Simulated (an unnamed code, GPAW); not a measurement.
**Cutoff, mesh and smearing for CaO (001), 5 units**

How do cutoff, mesh, smearing and the dipole layer change the work function of CaO (001), 5 units? Where a layer proves gapped, the work function hangs on where the smearing puts the Fermi level, and the band edges take its place.

Calculated with GPAW 26.7.0 and the unnamed code; unnamed-code plane waves; layer without images along its normal, relaxation of atoms and in-plane cell, in the first sound run; inputs show where later runs differ.

**1. Starting point**

The cell holds 10 atoms: 5 Ca and 5 O. Cell: a = 3.401 Å, b = 3.401 Å, c = 25.620 Å, α = 90.0°, β = 90.0°, γ = 90.0°. It derives from CaO (rocksalt CaO). Vacuum lies along c.

**2. Relaxation**

The atoms are relaxed first, since the surface dipole, and with it the work function, follows the positions of the outer layers.

input.yaml reads:

```yaml
crystal:
  lattice:
    - [3.40118362, 0.0, 0.0]
    - [0.0, 3.40118362, 0.0]
    - [0.0, 0.0, 25.62]
  atoms:
    - { symbol: Ca, position: [0.5, 0.5, 0.31225605] }
    - { symbol: O, position: [0.0, 0.0, 0.31225605] }
    - { symbol: Ca, position: [0.0, 0.0, 0.406128025] }
    - { symbol: O, position: [0.5, 0.5, 0.406128025] }
    - { symbol: Ca, position: [0.5, 0.5, 0.5] }
    - { symbol: O, position: [0.0, 0.0, 0.5] }
    - { symbol: Ca, position: [0.0, 0.0, 0.593871975] }
    - { symbol: O, position: [0.5, 0.5, 0.593871975] }
    - { symbol: Ca, position: [0.5, 0.5, 0.68774395] }
    - { symbol: O, position: [0.0, 0.0, 0.68774395] }
  periodic: [true, true, false]
kpoints:
  mp_grid: { grid: [8, 8, 1] }
hamiltonian:
  xc: pbe
scf:
  occupations: { method: fermi_dirac, width: 0.05 }
relax:
  f_tol: 0.01
  max_steps: 90
  cell: {}
```

The run is started by

```console
$ dft run input.yaml --threads 4 --pin off --max-ram 8192MiB --backend cpu --events-out ev --progress --plain --runs-dir out
```

Numbers of over 12 decimals in the logs are rounded to 6 here.

The program printed:

```text
Warning: crystal.periodic: the lattice vector that does not repeat stood 0.000° off the slab's normal, 25.620 Å along it as the deck builds it. The run solves the slab on a vector along the normal, 43.040 Å long, with every atom where it was (on the deck's vector they left 16.00 Å outside them, and the widest stretch free of ions among them is 2.40 Å). A fractional position that the run reports is one of the run's ce [...]
crystal.periodic: the lattice vector that does not repeat stood 0.000° off the slab's normal, 25.620 Å along it as the deck builds it. The run solves the slab on a vector along the normal, 43.040 Å long, with every atom where it was (on the deck's vector they left 16.00 Å outside them, and the widest stretch free of ions among them is 2.40 Å). A fractional position that the run reports is one of the run's cell, which [...]
Engine: dft, x86_64-unknown-linux-gnu
Pseudopotentials: kind: paw
Pseudopotential: Ca, paw, valence charge 10, recommended cutoff 420 eV (normal), Ca.paw
Pseudopotential: O, paw, valence charge 6, recommended cutoff 420 eV (normal), O.paw
Functional definition: PBE
  parameter kappa = 0.804
  parameter beta = 0.066725
  exchange = pbe_x(kappa = kappa, mu = beta*pi^2/3)
  correlation = pbe_c(beta = beta)
Crystal: 10 atoms, lattice volume = 497.889 Å³
Basis set: ecut = 420 eV, 9739 PW (Γ), exchange–correlation on 48×48×576 points (8 copies of the dense FFT grid, shifted against one another)
Bands: 50, of which v1, the nominal top of the filled ones, is band 40 counted from 1 (39 counted from 0)
Symmetry: 16 space group operations
Space group: P4/mmm (ITA 123), of the structure as read, at distance tolerance 7.9e-5 Å
k-points: 15 of 64
Non-local potential: Ca, projectors of the file, l = 0: 3, l = 1: 2, l = 2: 2
Non-local potential: O, projectors of the file, l = 0: 2, l = 1: 2, l = 2: 1
PAW form: soft (Blöchl's): semilocal exchange-correlation on the pseudo side does not see the compensation charge
PAW one-centre angular grid: Ca, 110 points (default); XC on 64 Gauss nodes
PAW one-centre angular grid: O, 110 points (default); XC on 64 Gauss nodes
Initial density: superposition of atomic densities (neutral atoms: chi_scale 0, normalization atom), corrected by the library's trained network
Initial wavefunctions: pseudopotential atomic-orbital guess
Functional: x = pbe(κ = 0.804, μ = 0.219515), c = pbe(β = 0.066725)
SCF iter   1: F=—  HF=-11937.681307 eV  |F-HF|=—  |Δ(HF+E_count)|=         —  Δρ=8.19e-4  dr2=1.12e-2  ethr=1.77e-3  ⟨swp⟩=21.3  Hψ=6197  notcnv=0  defer=4
preconditioner: auto → Resta (q_TF=auto, 2.012 Å⁻¹)  ε∞=1.7  [insulator: Δε(μ)=2.984 eV  Ē_g=16.447 eV  σ=0.050 eV  W_gap=1.00  n_scr=70 (ndim 8)  ℏωp=13.9 eV  f_vac=0.694  D(μ)=0.00/eV (n_scr^D=0)  ε∞_Penn≈1.7  vacuum switching on, ρ_ref=2.0e-2 e/Å³]
SCF iter   2: F=—  HF=-11937.686300 eV  |F-HF|=—  |Δ(HF+E_count)|=   4.99e-3  Δρ=7.36e-4  dr2=2.43e-3  ethr=1.40e-5  ⟨swp⟩=3.3  Hψ=1916  notcnv=0  defer=63
SCF iter   3: F=—  HF=-11937.686283 eV  |F-HF|=—  |Δ(HF+E_count)|=   1.70e-5  Δρ=1.81e-4  dr2=1.57e-4  ethr=3.04e-6  ⟨swp⟩=2.7  Hψ=1128  notcnv=0  defer=63
SCF iter   4: F=—  HF=-11937.686541 eV  |F-HF|=—  |Δ(HF+E_count)|=   2.59e-4  Δρ=9.44e-5  dr2=2.82e-5  ethr=1.96e-7  ⟨swp⟩=2.7  Hψ=1314  notcnv=0  defer=63
SCF iter   5: F=—  HF=-11937.686808 eV  |F-HF|=—  |Δ(HF+E_count)|=   2.67e-4  Δρ=5.05e-5  dr2=1.15e-5  ethr=3.52e-8  ⟨swp⟩=3.3  Hψ=1523  notcnv=0  defer=64
SCF iter   6: F=—  HF=-11937.686818 eV  |F-HF|=—  |Δ(HF+E_count)|=   9.92e-6  Δρ=1.54e-5  dr2=7.20e-7  ethr=1.44e-8  ⟨swp⟩=2.5  Hψ=1053  notcnv=0  defer=64
SCF iter   7: F=-11937.686819 eV  HF=-11937.686819 eV  |F-HF|=2.72e-8  |Δ(HF+E_count)|=   9.89e-7  Δρ=4.21e-6  dr2=7.38e-8  ethr=1.25e-10  ⟨swp⟩=4.1  Hψ=3791  notcnv=0
SCF 1 converged in 7 iterations: F = -11937.686819 eV  dr2 = 7.38e-8
  greatest PAW one-centre occupation: 0.995 electrons in one spin orbital (limit 2), on the Ca atom at site 4 (counted from 0), in its partial waves of l = 0
relax step   1: F+E_penalty+E_count = -11937.68681939 eV  Δ(F+E_penalty+E_count) = +0.000e0 eV  max|allowed force component| = 1.716e-1 eV/Å  Δτ_max = 0.0000 Å  P = -2.742 N/m  Ω = 497.889 Å³  fix = [c, alpha, beta]  reactions: c -0.000 N/m  (7 SCF iters, dr2 threshold 1.00e-7 eV, accepted)
Crystal: 10 atoms, lattice volume = 490.360 Å³
Basis set: ecut = 420 eV, 9599 PW (Γ), exchange–correlation on 48×48×576 points (8 copies of the dense FFT grid, shifted against one another)
Initial density: handed on by an earlier stage of this run
Initial wavefunctions: those handed on with the density
iter 1 solved again at ethr=5.84e-5 eV; its pass at ethr=3.10e-3 eV (dr2=4.67e-2 eV) is discarded
SCF iter   1: F=—  HF=-11937.726789 eV  |F-HF|=—  |Δ(HF+E_count)|=         —  Δρ=1.85e-3  dr2=4.71e-2  ethr=5.84e-5  ⟨swp⟩=3.0  Hψ=4492  notcnv=0
preconditioner: auto → Resta (q_TF=auto, 2.017 Å⁻¹)  ε∞=1.7  [insulator: Δε(μ)=3.063 eV  Ē_g=16.473 eV  σ=0.050 eV  W_gap=1.00  n_scr=70 (ndim 8)  ℏωp=14.0 eV  f_vac=0.693  D(μ)=0.00/eV (n_scr^D=0)  ε∞_Penn≈1.7  vacuum switching on, ρ_ref=2.0e-2 e/Å³]
SCF iter   2: F=—  HF=-11937.713974 eV  |F-HF|=—  |Δ(HF+E_count)|=   1.28e-2  Δρ=1.24e-3  dr2=6.30e-3  ethr=5.84e-5  ⟨swp⟩=3.3  Hψ=1504  notcnv=0  defer=2
SCF iter   3: F=—  HF=-11937.712688 eV  |F-HF|=—  |Δ(HF+E_count)|=   1.29e-3  Δρ=5.60e-4  dr2=1.68e-3  ethr=7.87e-6  ⟨swp⟩=2.7  Hψ=1363  notcnv=0  defer=2
SCF iter   4: F=—  HF=-11937.712349 eV  |F-HF|=—  |Δ(HF+E_count)|=   3.39e-4  Δρ=1.56e-4  dr2=1.31e-4  ethr=2.09e-6  ⟨swp⟩=2.3  Hψ=1111  notcnv=0  defer=2
SCF iter   5: F=—  HF=-11937.712537 eV  |F-HF|=—  |Δ(HF+E_count)|=   1.89e-4  Δρ=8.48e-5  dr2=3.33e-5  ethr=1.64e-7  ⟨swp⟩=3.3  Hψ=1494  notcnv=0  defer=2
SCF iter   6: F=—  HF=-11937.712535 eV  |F-HF|=—  |Δ(HF+E_count)|=   1.78e-6  Δρ=3.07e-5  dr2=3.55e-6  ethr=4.16e-8  ⟨swp⟩=2.7  Hψ=1181  notcnv=0  defer=3
SCF iter   7: F=-11937.712536 eV  HF=-11937.712536 eV  |F-HF|=1.98e-8  |Δ(HF+E_count)|=   6.04e-7  Δρ=8.17e-6  dr2=2.83e-7  ethr=1.25e-9  ⟨swp⟩=5.8  Hψ=3004  notcnv=0
SCF 2 converged in 7 iterations: F = -11937.712536 eV  dr2 = 2.83e-7
  greatest PAW one-centre occupation: 0.995 electrons in one spin orbital (limit 2), on the Ca atom at site 6 (counted from 0), in its partial waves of l = 0
[...]
SCF iter   2: F=—  HF=-11937.717465 eV  |F-HF|=—  |Δ(HF+E_count)|=   2.38e-3  Δρ=3.23e-4  dr2=6.90e-4  ethr=1.12e-5  ⟨swp⟩=2.9  Hψ=1157  notcnv=0
SCF iter   3: F=—  HF=-11937.717443 eV  |F-HF|=—  |Δ(HF+E_count)|=   2.21e-5  Δρ=1.91e-4  dr2=1.82e-4  ethr=8.62e-7  ⟨swp⟩=3.0  Hψ=1440  notcnv=0
SCF iter   4: F=—  HF=-11937.717429 eV  |F-HF|=—  |Δ(HF+E_count)|=   1.37e-5  Δρ=1.29e-4  dr2=7.08e-5  ethr=2.28e-7  ⟨swp⟩=2.9  Hψ=1163  notcnv=0
SCF iter   5: F=—  HF=-11937.717417 eV  |F-HF|=—  |Δ(HF+E_count)|=   1.26e-5  Δρ=3.46e-5  dr2=4.32e-6  ethr=8.84e-8  ⟨swp⟩=3.0  Hψ=1226  notcnv=0
SCF iter   6: F=-11937.717417 eV  HF=-11937.717417 eV  |F-HF|=5.07e-8  |Δ(HF+E_count)|=   2.67e-7  Δρ=7.97e-6  dr2=2.05e-7  ethr=1.25e-9  ⟨swp⟩=5.8  Hψ=3064  notcnv=0
SCF 3 converged in 6 iterations: F = -11937.717417 eV  dr2 = 2.05e-7
relax step   3: F+E_penalty+E_count = -11937.71741704 eV  Δ(F+E_penalty+E_count) = -4.881e-3 eV  max|allowed force component| = 3.888e-2 eV/Å  Δτ_max = 0.0222 Å  P = +0.174 N/m  Ω = 489.774 Å³  energy of the carried Pulay correction = +5.989e-3 eV  fix = [c, alpha, beta]  reactions: c +0.000 N/m  (6 SCF iters, dr2 threshold 1.00e-6 eV, accepted)
[...]
relax step   4: F+E_penalty+E_count = -11937.71760251 eV  Δ(F+E_penalty+E_count) = -1.855e-4 eV  max|allowed force component| = 2.287e-3 eV/Å  Δτ_max = 0.0090 Å  P = -0.059 N/m  Ω = 490.117 Å³  energy of the carried Pulay correction = +5.734e-3 eV  fix = [c, alpha, beta]  reactions: c -0.000 N/m  (7 SCF iters, dr2 threshold 9.45e-8 eV, accepted)
[...]
relax step   5: F+E_penalty+E_count = -11937.71773895 eV  Δ(F+E_penalty+E_count) = -1.364e-4 eV  max|allowed force component| = 4.437e-4 eV/Å  Δτ_max = 0.0009 Å  P = -0.004 N/m  Ω = 489.946 Å³  energy of the carried Pulay correction = +5.861e-3 eV  fix = [c, alpha, beta]  reactions: c -0.000 N/m  (7 SCF iters, dr2 threshold 2.27e-9 eV, accepted)
[...]
relax step   6: F+E_penalty+E_count = -11937.71229261 eV  Δ(F+E_penalty+E_count) = +5.446e-3 eV  max|allowed force component| = 4.512e-4 eV/Å  Δτ_max = 0.0000 Å  P = -0.108 N/m  Ω = 489.946 Å³  fix = [c, alpha, beta]  reactions: c -0.000 N/m  stress off target by 1.08e-1 N/m on what of the cell is left free  SCF on the basis re-selected at this cell (its energy is not comparable with the rows above)  (7 SCF iters)
[...]
relax step   7: F+E_penalty+E_count = -11937.71254672 eV  Δ(F+E_penalty+E_count) = -2.541e-4 eV  max|allowed force component| = 2.605e-4 eV/Å  Δτ_max = 0.0010 Å  P = -0.004 N/m  Ω = 489.640 Å³  energy of the carried Pulay correction = +2.287e-4 eV  fix = [c, alpha, beta]  reactions: c -0.000 N/m  (6 SCF iters, dr2 threshold 7.61e-9 eV, accepted)
iter 1 solved again at ethr=1.36e-7 eV; its pass at ethr=3.10e-3 eV (dr2=1.09e-4 eV) is discarded
SCF iter   1: F=—  HF=-11937.712170 eV  |F-HF|=—  |Δ(HF+E_count)|=         —  Δρ=3.30e-6  dr2=1.98e-8  ethr=1.36e-7  ⟨swp⟩=6.5  Hψ=9519  notcnv=0  defer=1
eigensolver tolerance schedule: the retry pair's looser diagonalisation over-reported the residual by 5503.00 of it (diagonalisation noise at 0.32 of the residual, at the tolerance the schedule requests for it); recorded, not acted on — ethr = c·dr2/N_el stays at c = 1.0e-1
preconditioner: auto → Resta (q_TF=auto, 2.017 Å⁻¹)  ε∞=1.7  [insulator: Δε(μ)=2.918 eV  Ē_g=16.402 eV  σ=0.050 eV  W_gap=1.00  n_scr=70 (ndim 8)  ℏωp=14.0 eV  f_vac=0.694  D(μ)=0.00/eV (n_scr^D=0)  ε∞_Penn≈1.7  vacuum switching on, ρ_ref=2.0e-2 e/Å³]
SCF iter   2: F=—  HF=-11937.712349 eV  |F-HF|=—  |Δ(HF+E_count)|=   1.79e-4  Δρ=1.76e-6  dr2=1.34e-8  ethr=2.47e-11  ⟨swp⟩=5.0  Hψ=2609  notcnv=0  defer=1
SCF iter   3: F=—  HF=-11937.712349 eV  |F-HF|=—  |Δ(HF+E_count)|=  2.29e-10  Δρ=1.03e-6  dr2=1.93e-9  ethr=1.67e-11  ⟨swp⟩=2.1  Hψ=990  notcnv=0  defer=1
SCF iter   4: F=—  HF=-11937.712349 eV  |F-HF|=—  |Δ(HF+E_count)|=   2.62e-9  Δρ=5.52e-7  dr2=1.06e-9  ethr=2.41e-12  ⟨swp⟩=2.9  Hψ=1497  notcnv=0  defer=1
SCF iter   5: F=—  HF=-11937.712349 eV  |F-HF|=—  |Δ(HF+E_count)|=  4.71e-10  Δρ=1.25e-7  dr2=5.26e-11  ethr=1.33e-12  ⟨swp⟩=2.5  Hψ=1229  notcnv=0  defer=1
SCF iter   6: F=-11937.712349 eV  HF=-11937.712349 eV  |F-HF|=3.22e-10  |Δ(HF+E_count)|=  9.64e-11  Δρ=5.04e-8  dr2=8.63e-12  ethr=1.00e-12  ⟨swp⟩=8.1  Hψ=4235  notcnv=0
SCF 8 converged in 6 iterations: F = -11937.712349 eV  dr2 = 8.63e-12
relax step   8: F+E_penalty+E_count = -11937.71234868 eV  Δ(F+E_penalty+E_count) = +1.980e-4 eV  max|allowed force component| = 2.762e-4 eV/Å  Δτ_max = 0.0000 Å  P = -0.006 N/m  Ω = 489.640 Å³  fix = [c, alpha, beta]  reactions: c -0.000 N/m  stress off target by 6.07e-3 N/m on what of the cell is left free  SCF on the basis re-selected at this cell (its energy is not comparable with the rows above)  (6 SCF iters)
basis re-selected at this cell: Δ(F+E_penalty+E_count) = +1.980e-4 eV, ΔP = -0.002 N/m vs the last step (what re-selecting the basis moved, of the pressure what is left beyond the Pulay correction that the steps carried, after the strain that the cell walked since its last selection, with what the two solves' SCF thresholds leave and, on support functions, any second-order correction that the steps lacked; it is no m [...]
SCF converged after 6 iterations
Free energy (F): -11937.712349 eV
Harris-Foulkes:  -11937.712349 eV  (|F-HF|=3.22e-10)
Internal energy: -11937.712349 eV  (E = F + TS)
E sigma→0 (E₀):  -11937.712349 eV
Fermi energy:    -2.531102 eV
--- Per-component energies (eV) ---
  E_band       = -1450.938481
  E_kinetic    = 2277.969783
  E_local      = -350129.012904  (includes V_loc(G=0)·N_el)
  E_nonlocal   = 557.380449
  E_hartree    = 173841.400324
  E_xc         = -1065.303328
  E_vxc        = -1340.140617  (∫ρ·V_xc dr)
  E_paw        = -5081.223620  (= ΣΔE_a)
  E_vpaw       = -499.947344  (= ΣTr[D̂ρ^β])
  E_aug_tail   = 0.012035  (compensation charges beyond the density's cutoff)
  E_ewald      = 167661.064911
  E_smearing   = -0.000000  (= −TS)
  E_closure    = 0.000000  (closes the sum)
  Σ components = -11937.712349   (vs F -11937.712349, Δ=0.00e0)
--- Forces (eV/Å), atoms counted from 1 ---
  atom   1  Ca     0.00000000     0.00000000     0.00011017
  atom   2  O      0.00000000     0.00000000    -0.00022292
  atom   3  Ca     0.00000000     0.00000000     0.00021239
  atom   4  O      0.00000000     0.00000000    -0.00027619
  atom   5  Ca    -0.00000000     0.00000000     0.00000000
  atom   6  O     -0.00000000    -0.00000000     0.00000000
  atom   7  Ca     0.00000000     0.00000000    -0.00021239
  atom   8  O      0.00000000     0.00000000     0.00027619
  atom   9  Ca     0.00000000     0.00000000    -0.00011017
  atom  10  O      0.00000000     0.00000000     0.00022292
  max |Σ_I F_I| component: 2.71e-20 eV/Å
--- 2D stress c σ (N/m, compression-positive) ---
       -0.006066      -0.000000      -0.000000
       -0.000000      -0.006066       0.000000
       -0.000000       0.000000      -0.000000
  P = ½ c Tr σ = -0.0061 N/m
--- Relaxed structure (6 steps of the walk, 6 accepted, 2 SCFs on fresh bases) ---
  F+E_penalty+E_count = -11937.71234868 eV   max|allowed force component| = 2.762e-4 eV/Å   (the final SCF, on the basis selected at the relaxed cell)
  cell:  # Å, volume = 489.6401 Å³
    - [3.372891, 0, 0]
    - [0, 3.372891, 0]
    - [0, 0, 43.040000]
  atoms:
    - { symbol: Ca, position: [0.500000, 0.500000, 0.185346] }
    - { symbol: O, position: [0, 0, 0.185796] }
    - { symbol: Ca, position: [0, 0, 0.241042] }
    - { symbol: O, position: [0.500000, 0.500000, 0.240851] }
    - { symbol: Ca, position: [0.500000, 0.500000, 0.297630] }
    - { symbol: O, position: [0, 0, 0.297630] }
    - { symbol: Ca, position: [0, 0, 0.354218] }
    - { symbol: O, position: [0.500000, 0.500000, 0.354409] }
    - { symbol: Ca, position: [0.500000, 0.500000, 0.409914] }
    - { symbol: O, position: [0, 0, 0.409464] }
```

Run time: 39 s. Hardware: 4 threads of Intel Xeon Platinum 8488C (Sapphire Rapids), shared host; peak memory 1.1 GiB; 2.6 min of CPU time.

Relaxation path:

```tsv
step	energy less that of the first step (eV)	largest force component (eV/Å)	volume (Å³)
1	0.0000	0.1716	497.89
2	-0.0257	0.1335	490.36
3	-0.0306	0.0389	489.77
4	-0.0308	0.0023	490.12
5	-0.0309	0.0004	489.95
6*	-0.0255	0.0005	489.95
7	-0.0257	0.0003	489.64
8*	-0.0255	0.0003	489.64
```

Relaxation steps marked * repeat the geometry before them on a plane-wave basis chosen anew for their cell, so energy and pressure can jump there.

The run keeps the 16 symmetry operations that it works with, so distortions that break them were not tested.

```tsv
cell as run	before	after	change
a (Å)	3.401	3.373	-0.8 %
b (Å)	3.401	3.373	-0.8 %
```

The atoms that moved most (Å, along periodic axes as changes of fractional coordinates times the final cell, across vacuum about the mean position):

```tsv
atom	dx	dy	dz	length
O8	0.000	0.000	0.039	0.039
O4	0.000	0.000	-0.039	0.039
Ca7	0.000	0.000	0.031	0.031
Ca3	0.000	0.000	-0.031	0.031
Ca9	0.000	0.000	0.023	0.023
Ca1	0.000	0.000	-0.023	0.023
```

Final coordinates:

```cif
data_structure
_symmetry_space_group_name_H-M 'P 1'
_symmetry_Int_Tables_number 1
_cell_length_a 3.3729
_cell_length_b 3.3729
_cell_length_c 43.0400
_cell_angle_alpha 90.000
_cell_angle_beta 90.000
_cell_angle_gamma 90.000
_cell_volume 489.64
loop_
_atom_site_label
_atom_site_type_symbol
_atom_site_fract_x
_atom_site_fract_y
_atom_site_fract_z
_atom_site_occupancy
Ca1 Ca 0.50000 0.50000 0.18535 1
O2 O 0.00000 0.00000 0.18580 1
Ca3 Ca 0.00000 0.00000 0.24104 1
O4 O 0.50000 0.50000 0.24085 1
Ca5 Ca 0.50000 0.50000 0.29763 1
O6 O 0.00000 0.00000 0.29763 1
Ca7 Ca 0.00000 0.00000 0.35422 1
O8 O 0.50000 0.50000 0.35441 1
Ca9 Ca 0.50000 0.50000 0.40991 1
O10 O 0.00000 0.00000 0.40946 1
```

Numbers from this step:

```
free energy         : -11937.7123 eV
gap by band count   : 2.918 eV
symmetry operations : 16
```

The relaxation lowered the energy of the cell by 0.0255 eV.

[end of part 1 of 3]

[Logs are printed without paths, hosts, clocks, repeated set-up lines and the standing remarks that a program may print on its own settings, such as how far it seeks lower states.]

[Hosts, paths, dates, database ids (printed as entryN), source tags and the programs' standing remarks are cut or masked in the printed files.]
